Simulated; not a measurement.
Consider armchair SiC nanoribbon (N = 10, H edges).

The structure is that after relaxation.

The cell holds 24 atoms: 10 Si, 10 C and 4 H. Its edges and angles: a = 23.411 Å, b = 7.000 Å, c = 5.164 Å, α = 90.0°, β = 90.0°, γ = 90.0°. Vacuum lies along a and b. The structure's axis is c.

```xyz
24
Lattice="23.4110 0.0000 0.0000 0.0000 7.0000 0.0000 0.0000 0.0000 5.1643" Properties=species:S:1:pos:R:3
Si    4.6851    3.5000    0.0114
Si    7.7939    3.5000   -0.0142
Si   10.9253    3.5000    5.1471
Si   14.0612    3.5000    5.1476
Si   17.2066    3.5000    5.1444
C     4.6386    3.5000    1.7366
C     7.7785    3.5000    1.7381
C    10.9178    3.5000    1.7357
C    14.0522    3.5000    1.7354
C    17.1845    3.5000    1.7383
H    19.9945    3.5000    1.8143
H     3.7084    3.5000    2.3005
Si    6.2044    3.5000    2.5622
Si    9.3498    3.5000    2.5654
Si   12.4857    3.5000    2.5650
Si   15.6171    3.5000    2.5679
Si   18.7259    3.5000    2.5935
C     6.2265    3.5000    4.3204
C     9.3588    3.5000    4.3175
C    12.4932    3.5000    4.3179
C    15.6325    3.5000    4.3202
C    18.7724    3.5000    4.3187
H     3.4165    3.5000    4.3964
H    19.7026    3.5000    4.8826
```

Method: DFT PBE, plane waves, PAW; relaxation at a fixed period. Run with stretch 0.96, cutoff 420 eV, 1×1×12 k-mesh, Fermi-Dirac occupations, smearing width 0.05 eV, PAW set soft 2. Values taken over the cell's volume include its vacuum.

Give the electronic bands at this level of theory.

The 84 valence electrons fill 42 bands exactly, which allows a gap. On this path the gap is indirect, 2.45 eV, with the valence top at Γ and the conduction bottom between Γ and Z. The least direct gap is 2.50 eV.

Electronic bands along the path, in eV, zero at the Fermi level; v1 is the highest filled band, c1 the lowest empty one:

```
  point     v4     v3     v2     v1    c1    c2    c3    c4
      Γ  -1.70  -1.48  -1.23  -1.21  1.29  1.36  1.62  1.63
halfway  -2.32  -1.98  -1.79  -1.65  1.40  1.41  1.98  2.04
      Z  -2.53  -2.53  -2.03  -2.03  1.32  1.32  2.08  2.08
```

The run (relaxation of atoms and bands, PBE, Si5H2C5, 24 atoms, k-mesh 1×1×12, cutoff 420 eV) took 2.6 min on 4 threads of Arm Neoverse V1, shared host.

[Logs are printed without paths, hosts, clocks, repeated set-up lines and the standing remarks that a program may print on its own settings, such as how far it seeks lower states.]

[Hosts, paths, dates, database ids (printed as entryN), source tags and the programs' standing remarks are cut or masked in the printed files.]
